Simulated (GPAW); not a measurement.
Entries from a set of simulations; values are calculated unless marked as measured.

## 2H-CrSeTe monolayer: simulated STM images

The cell holds 3 atoms: 1 Te, 1 Cr and 1 Se. Cell: a = 3.346 Å, b = 3.346 Å, c = 19.279 Å, α = 90.0°, β = 90.0°, γ = 120.0°. Vacuum lies along c.

* method: GPAW, PAW setups; slab in vacuum (and 1 further level or step)
* program: GPAW 26.7.0
* settings of one run: mode pw, cutoff 400 eV, PBE, k mesh (9, 9), fermi-dirac smearing, smearing width 0.05 eV, nbands 160, dipole on, probe 5.8 Å, height 4 Å, vac 8 Å, STM (-2, -1, 1.5) V
* cost: 3 runs, 4.2 min in all on 1 thread of Arm Neoverse V1, shared host (the runs of this entry)
* notes: This run has no spin polarisation, although Cr can carry a moment. The levels nearest the Fermi level on the mesh lie 0.634 eV apart, so the slab is gapped there: the smearing puts the Fermi level inside the gap, and from either face the ionisation energy is the work function plus 0.35 eV. Both are Kohn-Sham levels on the mesh, and semilocal gaps are too small, so the affinity tends to come out too large and the ionisation energy too small. The images are of Tersoff-Hamann type: an s-wave tip, no tip-sample forces, heights closer than in a microscope. The relaxation of atoms and cell ran in a fully periodic cell without the dipole layer, so the atoms of this polar layer felt a small spurious field. The runs had no spin polarisation, so a magnetic state, which thin layers of d-metal atoms can have, wasn’t tested. The layer’s cell and atoms come from the relaxation; spin-orbit coupling and temperature are left out.
* work function, upper and lower face (Fermi level placed in the gap by the smearing): 5.132 and 4.344 eV
* ionisation energy from the upper face (highest filled level on the mesh): 5.48 eV
* electron affinity from the upper face (lowest empty Kohn-Sham level on the mesh): 4.84 eV
* dipole along the normal: -0.0424 e Å
* corrugation at -2 V: 0.226 Å
* corrugation at -1 V: 0.159 Å as printed, 0.13 Å or less without short-wave noise
* corrugation at 1.5 V: 0.0421 Å

At -1 V GPAW's map carries short-wave noise, which can't be real at this height: without waves under 1.5 Å it spans 0.13 Å against 0.16 Å printed. The reading below uses the filtered value, which may still be too high. The corrugation at constant current is largest at -2 V, where the tip height varies by 0.23 Å over the cell. Negative sample bias images filled states, positive bias empty ones.

[Hosts, paths, dates, database ids (printed as entryN), source tags and the programs' standing remarks are cut or masked in the printed files.]
